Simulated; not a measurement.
Entries from a set of simulations; values are calculated unless marked as measured.

```cif
data_alp
_symmetry_space_group_name_H-M 'P 1'
_symmetry_Int_Tables_number 1
_cell_length_a 3.8935
_cell_length_b 3.8935
_cell_length_c 23.2000
_cell_angle_alpha 90.000
_cell_angle_beta 90.000
_cell_angle_gamma 120.000
_cell_volume 304.58
loop_
_atom_site_label
_atom_site_type_symbol
_atom_site_fract_x
_atom_site_fract_y
_atom_site_fract_z
_atom_site_occupancy
Al1 Al 0.33333 0.66667 0.49961 1
P2 P 0.66667 0.33333 0.50039 1
_calc_subject 'Quasiparticle gap of AlP (honeycomb monolayer)'
_calc_method 'DFT, LDA, plane waves, PAW; PAW set soft_1 (and 1 further level or step)'
_calc_program 'unnamed code'
_calc_settings_of_one_run 'cutoff 420 eV, 6×6×1 k-mesh, smearing width 0.02 eV, PAW set soft 1'
_calc_cost '2 runs, 4.2 min in all on 4 threads of Arm Neoverse V2, shared host (the runs of this entry)'
_calc_notes 'The program’s warnings: xc potential rough in thin density. The structure was relaxed with LDA. With the 3×3×1 mesh in place of the 6×6×1 mesh and all else as in the G0W0@LDA row with 278 bands, the gap differs by 3.765 − 4.012 = −0.247 eV, and that of the start by 2.387 − 2.271 = +0.116 eV; an edge lies at another k point, so this need not be the shift of one pair of states.'
_calc_lda_gap_over_mesh_and_path '2.271 eV, from k = (0.333, 0.333, 0.000) to k = (0.500, 0.000, 0.000)'
_calc_g0w0_lda_gap_over_6_of_7_irreducible_mesh_points '4.078 eV, from k = (0.333, 0.333, 0.000) to k = (0.000, -0.500, 0.000)'
_calc_gw_settings '6×6×1 mesh, 590 empty bands, screening to 90 eV, PAW set soft_1 files'
_calc_known_limits 'finite bands, screening cutoff and k mesh; no spin-orbit coupling in G0W0; screening cutoff under 40 eV in some runs; crude mesh'
```

[Paths, hosts, dates, memory and timing lines, banners, echoed tables and standing remarks are left out of the program output.]

[Logs are printed without paths, hosts, clocks, repeated set-up lines and the standing remarks that a program may print on its own settings, such as how far it seeks lower states.]

[Runs of the session that timed out or met a known fault of the program may be left out.]

[Cells called generated may have been cut or substituted from an entry of the Crystallography Open Database or the Materials Project.]

[Hosts, paths, dates, database ids (printed as entryN), source tags and the programs' standing remarks are cut or masked in the printed files.]
